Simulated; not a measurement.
Entries from a set of simulations; values are calculated unless marked as measured.

```json
{"subject": "LiIF (built on the sites of a database entry of CsBrF): relaxing the cell for a phonon run", "lattice_ang": [[-1.8849, 1.8849, 9.3839], [1.8849, -1.8849, 9.3839], [1.8849, 1.8849, -9.3839]], "atoms": [["Li", 0.6982, 0.6982, 1.0], ["Li", 0.3018, 0.3018, 0.0], ["I", 0.0724, 0.0724, 1.0], ["I", 0.9276, 0.9276, 1.0], ["F", 0.7916, 0.7916, 1.0], ["F", 0.2084, 0.2084, 0.0]], "method": "DFT PBEsol, scalar-relativistic, plane waves, PAW", "program": "unnamed code", "settings_of_one_run": "cutoff 420 eV, 16×16×16 k-mesh, Methfessel-Paxton occupations, smearing width 0.2 eV", "cost": "4 runs, 2.8 min in all on 8 threads of Arm Neoverse V2, shared host (the runs of this entry)", "notes": "The structure was built from a prototype and need not be the compound’s stable phase. Spin-orbit coupling is left out, which can matter for the heavy elements here. The starting cell was built on a prototype and not taken from a measurement, so the phase need not exist.", "results": {"space_group_after_relaxation_within_0p01_a": "I4/mmm", "lattice_constant_a": "3.770 Å", "lattice_constant_b": "3.770 Å", "lattice_constant_c": "18.768 Å", "volume_per_atom": "22.2 Å³", "gap_on_the_k_mesh": "0.0812 eV"}}
```

[Logs are printed without paths, hosts, clocks, repeated set-up lines and the standing remarks that a program may print on its own settings, such as how far it seeks lower states.]

[Hosts, paths, dates, database ids (printed as entryN), source tags and the programs' standing remarks are cut or masked in the printed files.]
